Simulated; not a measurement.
**Amorphous B2O3: valence band and core levels**

How wide do site differences make the core lines of amorphous B2O3?

Method: DFT, PBE, plane-wave PAW, scalar-relativistic; PAW set soft_1.

## (1) The structure

The cell holds 40 atoms: 16 B and 24 O. Cell: a = 7.937 Å, b = 7.937 Å, c = 7.937 Å, α = 90.0°, β = 90.0°, γ = 90.0°. How the cell was made: glass; density 1.85 g/cm³; hottest run set to 2600 K; random start, relaxed, three short dynamics runs, relaxed.

## (2) Relaxing the atoms

Random starting positions are first pushed apart, with loose settings.

The input, input.yaml:

```yaml
crystal:
  lattice:
    - [7.936535026, 0.0, 0.0]
    - [0.0, 7.936535026, 0.0]
    - [0.0, 0.0, 7.936535026]
  atoms:
    - { symbol: B, position: [0.5381643515, 0.3432708698, 0.3690672398] }
    - { symbol: B, position: [0.3744967656, 0.9874449902, 0.6327562726] }
    - { symbol: B, position: [0.6743239305, 0.3299634554, 0.6799176612] }
    - { symbol: B, position: [0.1229723749, 0.051729232, 0.8501913468] }
    - { symbol: B, position: [0.7852109593, 0.048083487, 0.2074392662] }
    - { symbol: B, position: [0.1222823988, 0.1863363187, 0.4972679127] }
    - { symbol: B, position: [0.7594665768, 0.5398572043, 0.1068800786] }
    - { symbol: B, position: [0.8661860785, 0.1396589096, 0.4396577575] }
    - { symbol: B, position: [0.8869644908, 0.4541357016, 0.5392471125] }
    - { symbol: B, position: [0.9704891521, 0.2759831364, 0.8947901879] }
    - { symbol: B, position: [0.3618555214, 0.3120410174, 0.8812891944] }
    - { symbol: B, position: [0.692619621, 0.799769674, 0.9736249402] }
    - { symbol: B, position: [0.4183428309, 0.5427339294, 0.8686842626] }
    - { symbol: B, position: [0.6312633535, 0.6540000793, 0.5922215684] }
    - { symbol: B, position: [0.2108286452, 0.449659109, 0.9875383909] }
    - { symbol: B, position: [0.9092304262, 0.7674444127, 0.5336816651] }
    - { symbol: O, position: [0.8688657706, 0.6308824662, 0.3975692661] }
    - { symbol: O, position: [0.5263196631, 0.19858352, 0.5728201413] }
    - { symbol: O, position: [0.3136245277, 0.7813993248, 0.8275204226] }
    - { symbol: O, position: [0.993796309, 0.8349731186, 0.059263361] }
    - { symbol: O, position: [0.4916721618, 0.4759116102, 0.5308136136] }
    - { symbol: O, position: [0.1549332778, 0.9569553705, 0.9870042725] }
    - { symbol: O, position: [0.2629831049, 0.9573361407, 0.2082181025] }
    - { symbol: O, position: [0.0847437252, 0.7322297513, 0.8164061459] }
    - { symbol: O, position: [0.1997285362, 0.9537573482, 0.3997326718] }
    - { symbol: O, position: [0.1858680967, 0.300574467, 0.1128111036] }
    - { symbol: O, position: [0.1180704, 0.5764275422, 0.1735773013] }
    - { symbol: O, position: [0.9959721602, 0.5497892801, 0.8717219346] }
    - { symbol: O, position: [0.7075035419, 0.4485620671, 0.2596123833] }
    - { symbol: O, position: [0.8721044824, 0.8852744206, 0.7840334477] }
    - { symbol: O, position: [0.9472550512, 0.3537920127, 0.6903758925] }
    - { symbol: O, position: [0.5584815295, 0.7641263582, 0.2278907228] }
    - { symbol: O, position: [0.0119718435, 0.3846971665, 0.2381909236] }
    - { symbol: O, position: [0.7722750396, 0.3447910684, 0.923225913] }
    - { symbol: O, position: [0.6971293876, 0.5375460266, 0.896593835] }
    - { symbol: O, position: [0.1992011714, 0.3973853029, 0.3008830242] }
    - { symbol: O, position: [0.3747756895, 0.0674622452, 0.3258795382] }
    - { symbol: O, position: [0.2561274072, 0.6568970399, 0.0934878328] }
    - { symbol: O, position: [0.7476926948, 0.2133255054, 0.2858076449] }
    - { symbol: O, position: [0.1834717959, 0.7263611843, 0.4804130699] }
kpoints:
  mp_grid: { grid: [1, 1, 1] }
scf:
  occupations: { method: fermi_dirac, width: 0.1 }
  n_extra_bands: 26
hamiltonian:
  xc: pbe
  pseudopotentials: { kind: paw, paw: { folder: soft_1 } }
output:
  forces: true
basis:
  ecutwfc: 320
relax:
  f_tol: 0.2
  max_steps: 25
```

Run with:

```sh
$ dft run input.yaml --threads 8 --pin off --max-ram 23552MiB --backend cpu --events-out ev --progress --plain --runs-dir out
```

Numbers of over 12 decimals in the logs are rounded to 6 here.

The program printed:

```text
Warning: basis.ecutwfc = 320 eV is below the records' recommended 420 eV, and the density's cutoff is lower with it unless basis.ecutrho_ratio is high enough to keep the records' density cutoff: compare with a run at a higher cutoff
scf.n_extra_bands = 26 over 96 filled bands (N_el = 192.0): the run solves 122 bands
Engine: dft, aarch64-unknown-linux-gnu
Pseudopotentials: kind: paw
Pseudopotential: B, paw, valence charge 3, recommended cutoff 420 eV (normal), soft_1/B.paw
Pseudopotential: O, paw, valence charge 6, recommended cutoff 420 eV (normal), soft_1/O.paw
Functional definition: PBE
  parameter kappa = 0.804
  parameter beta = 0.066725
  exchange = pbe_x(kappa = kappa, mu = beta*pi^2/3)
  correlation = pbe_c(beta = beta)
Crystal: 40 atoms, lattice volume = 499.911 Å³
Basis set: ecut = 320 eV, 6619 PW (Γ), exchange–correlation on 96×96×96 points (8 copies of the dense FFT grid, shifted against one another)
Bands: 122, of which v1, the nominal top of the filled ones, is band 96 counted from 1 (95 counted from 0)
Symmetry: 1 space group operations
Space group: P1 (ITA 1), of the structure as read, at distance tolerance 7.9e-5 Å
k-points: 1
Non-local potential: B, projectors of the file, l = 0: 2, l = 1: 2, l = 2: 1
Non-local potential: O, projectors of the file, l = 0: 2, l = 1: 2, l = 2: 1
PAW form: soft (Blöchl's): semilocal exchange-correlation on the pseudo side does not see the compensation charge
PAW one-centre angular grid: B, 110 points (default); XC on 64 Gauss nodes
PAW one-centre angular grid: O, 110 points (default); XC on 64 Gauss nodes
Initial density: superposition of atomic densities (chi_scale 0.1, normalization cell), built separately for each of the 2 bonded fragments (scf.initial_density.interfragment_charge_transfer: auto; true builds it for the cell as a whole; a typed value also counts as a typed key of the start: scf.initial_density.chi_scale says what that changes, if anything)
Initial wavefunctions: pseudopotential atomic-orbital guess
Functional: x = pbe(κ = 0.804, μ = 0.219515), c = pbe(β = 0.066725)
SCF iter   1: F=—  HF=-16041.601039 eV  |F-HF|=—  |Δ(HF+E_count)|=         —  Δρ=1.95e-1  dr2=5.51e2  ethr=3.10e-3  ⟨swp⟩=4.0  Hψ=465  notcnv=0
preconditioner: auto → LDOS  [metal: Δε(μ)=0.097 eV  Ē_g=9.487 eV  σ=0.100 eV  W_gap=0.24  n_scr=92 (ndim 8)  ℏωp=23.0 eV  f_vac=0.050  D(μ)=20.66/eV (n_scr^D=170)  β→1.0]
SCF iter   2: F=—  HF=-16025.244799 eV  |F-HF|=—  |Δ(HF+E_count)|=    1.64e1  Δρ=2.18e-1  dr2=3.84e2  ethr=3.10e-3  ⟨swp⟩=11.0  Hψ=889  notcnv=0
SCF iter   3: F=—  HF=-15999.779762 eV  |F-HF|=—  |Δ(HF+E_count)|=    2.55e1  Δρ=8.23e-2  dr2=4.86e1  ethr=3.10e-3  ⟨swp⟩=5.0  Hψ=335  notcnv=0
SCF iter   4: F=—  HF=-15995.406776 eV  |F-HF|=—  |Δ(HF+E_count)|=    4.37e0  Δρ=3.42e-2  dr2=5.26e0  ethr=3.10e-3  ⟨swp⟩=5.0  Hψ=257  notcnv=0
[...]
relax step   2: F+E_penalty+E_count = -16009.75748410 eV  Δ(F+E_penalty+E_count) = -1.476e1 eV  max|allowed force component| = 5.989e0 eV/Å  Δτ_max = 0.1950 Å  (9 SCF iters, dr2 threshold 1.00e-4 eV, accepted)
relax step   5: F+E_penalty+E_count = -16045.62069854 eV  Δ(F+E_penalty+E_count) = -9.341e0 eV  max|allowed force component| = 4.412e0 eV/Å  Δτ_max = 0.1951 Å  (9 SCF iters, dr2 threshold 1.00e-4 eV, accepted)
relax step  10: F+E_penalty+E_count = -16077.09553976 eV  Δ(F+E_penalty+E_count) = -4.292e0 eV  max|allowed force component| = 3.457e0 eV/Å  Δτ_max = 0.1934 Å  (12 SCF iters, dr2 threshold 1.00e-4 eV, accepted)
relax step  15: F+E_penalty+E_count = -16089.33348242 eV  Δ(F+E_penalty+E_count) = -1.458e0 eV  max|allowed force component| = 3.067e0 eV/Å  Δτ_max = 0.1949 Å  (13 SCF iters, dr2 threshold 1.00e-4 eV, accepted)
relax step  20: F+E_penalty+E_count = -16099.00944933 eV  Δ(F+E_penalty+E_count) = -2.152e0 eV  max|allowed force component| = 3.806e0 eV/Å  Δτ_max = 0.1957 Å  (12 SCF iters, dr2 threshold 1.00e-4 eV, accepted)
relax step  25: F+E_penalty+E_count = -16105.87897463 eV  Δ(F+E_penalty+E_count) = -8.100e-1 eV  max|allowed force component| = 1.530e0 eV/Å  Δτ_max = 0.1950 Å  (15 SCF iters, accepted)
Step failed. What follows is not a result of the run: it is the report of the last solve that finished, which converged after 15 SCF iterations.
Free energy (F): -16105.878975 eV
Harris-Foulkes:  -16105.878975 eV  (|F-HF|=4.11e-8)
Internal energy: -16105.618186 eV  (E = F + TS)
E sigma→0 (E₀):  -16105.748580 eV
Entropy (-TS):   -0.260788 eV (-6.520 meV/atom)
Fermi energy:    1.922435 eV
--- Per-component energies (eV) ---
  E_band       = -1342.269898
  E_kinetic    = 4860.040591
  E_local      = -14899.893224  (includes V_loc(G=0)·N_el)
  E_nonlocal   = 1367.412850
  E_hartree    = 5594.267431
  E_xc         = -2225.547091
  E_vxc        = -2783.754672  (∫ρ·V_xc dr)
  E_paw        = -5148.605619  (= ΣΔE_a)
  E_vpaw       = -1074.663504  (= ΣTr[D̂ρ^β])
  E_aug_tail   = 0.051730  (compensation charges beyond the density's cutoff)
  E_ewald      = -5653.344853
  E_smearing   = -0.260788  (= −TS)
  E_closure    = -0.000000  (closes the sum)
  Σ components = -16105.878975   (vs F -16105.878975, Δ=0.00e0)
--- Forces (eV/Å), atoms counted from 1 ---
  atom   1  B     -0.10661729    -0.21535139     0.28030725
  atom   2  B      1.52986002    -0.52239046    -0.58587148
  atom   3  B      0.05242534    -0.02817241     0.07591014
  atom   4  B      0.74807332    -0.25440654     0.12924689
  atom   5  B      0.00195417    -0.04741275    -0.03101526
  atom   6  B     -0.20291404    -0.39364043     0.24157037
  atom   7  B     -0.51919142     0.22084032    -0.18083322
  atom   8  B     -0.37095667     0.25325796     0.08300310
[...]
atom  37  O     -0.85962383    -0.06702503     0.26098018
  atom  38  O      0.00279895    -0.14538970    -0.07256832
  atom  39  O      0.07113630     0.24795267    -0.28406901
  atom  40  O     -0.16386522    -0.05379097     0.27655545
  max |Σ_I F_I| component: 1.11e-4 eV/Å
End of that report.
Error: geometry relaxation did not converge after 25 steps: max|allowed force component| = 1.53e0 eV/Å (threshold 2.0e-1). Raise `relax.max_steps` over both its present limit and 25, loosen `relax.f_tol`, or start from a geometry closer to equilibrium. Where this run's directory can be resumed (`checkpoint.write`), a resume goes on for up to `relax.max_steps` more
```

Elapsed: 28 s, on 8 threads of Arm Neoverse V2, shared host; peak memory 0.42 GiB.

No converged result was reached; the numbers in the log don't describe the system.

The program's message: “Error: geometry relaxation did not converge after 25 steps: max|allowed force component| = 1.53e0 eV/Å (threshold 2.0e-1). Raise `relax.max_steps` over both its present limit and 25, loosen `relax.f_t …”

[end of part 1 of 8]

[Logs are printed without paths, hosts, clocks, repeated set-up lines and the standing remarks that a program may print on its own settings, such as how far it seeks lower states.]

[Hosts, paths, dates, database ids (printed as entryN), source tags and the programs' standing remarks are cut or masked in the printed files.]

[Maps of the electrostatic potential energy from the program leave out the sawtooth potential of an applied field or a dipole correction, so their vacuum need not be flat; work functions include it.]
